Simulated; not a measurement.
# Calculated records

```xyz
2
Lattice="0.000 4.009 4.009 4.009 0.000 4.009 4.009 4.009 0.000" Properties=species:S:1:pos:R:3 pbc="T T T" subject="Lattice dynamics of CsBr (model cell, started as zinc blende)" method="DFT PBEsol, scalar-relativistic, plane waves, PAW" program="unnamed code" settings_of_one_run="cutoff 420 eV, 6×6×6 k-mesh, 2×2×2 q-mesh, fixed occupations" cost="4 runs, 88 s in all on 4 threads of Arm Neoverse V2, shared host (the runs of this entry)" notes="The structure was built from a prototype and need not be the compound’s stable phase. The program’s warnings: phonon interpolation lacks quadrupole term. The program warns that the interpolation holds no quadrupole term, so branches close to Γ can be off in this crystal. Spin-orbit coupling is left out, which can matter for the heavy elements here. The starting cell was built on a prototype and not taken from a measurement, so the phase need not exist. With the macroscopic field of the longitudinal modes the top of the zone-centre spectrum lies at 105 cm⁻¹, against 80 cm⁻¹ without it. Averaged over orientations, the strongest Raman line at 532 nm and 300 K is at 80 cm⁻¹, among the modes without the field; their longitudinal partners can be Raman active too. These are harmonic frequencies at zero temperature: anharmonic shifts, linewidths and thermal expansion are left out." space_group_after_relaxation_within_0p01_a="F-43m" volume_per_atom="64.4 Å³" gap_on_the_k_mesh="4.10 eV" highest_optical_mode_at_the_zone_centre_no_lo_to_term="79.8 cm⁻¹" top_of_the_zone_centre_spectrum_with_the_field="105 cm⁻¹" lowest_optical_zone_centre_mode="79.8 cm⁻¹" mean_high_frequency_dielectric_constant="2.10" mean_static_dielectric_constant="3.61" largest_born_charge_third_of_the_trace="1.12 e" lowest_mode_on_the_q_mesh_acoustic_modes_at_gamma_apart="11.8 cm⁻¹" highest_frequency_on_the_path_or_at_a_solved_wavevector="105 cm⁻¹" zero_point_energy_per_atom="10.3 meV" heat_capacity_at_300_k="24.8 J/(mol atoms K)" vibrational_entropy_at_300_k="62.7 J/(mol atoms K)" debye_temperature_second_moment="116 K" imaginary_modes_on_the_2x2x2_q_mesh="none"
Cs    0.000    0.000    0.000
Br    2.004    2.004    2.004
```

[Logs are printed without paths, hosts, clocks, repeated set-up lines and the standing remarks that a program may print on its own settings, such as how far it seeks lower states.]

[Hosts, paths, dates, database ids (printed as entryN), source tags and the programs' standing remarks are cut or masked in the printed files.]
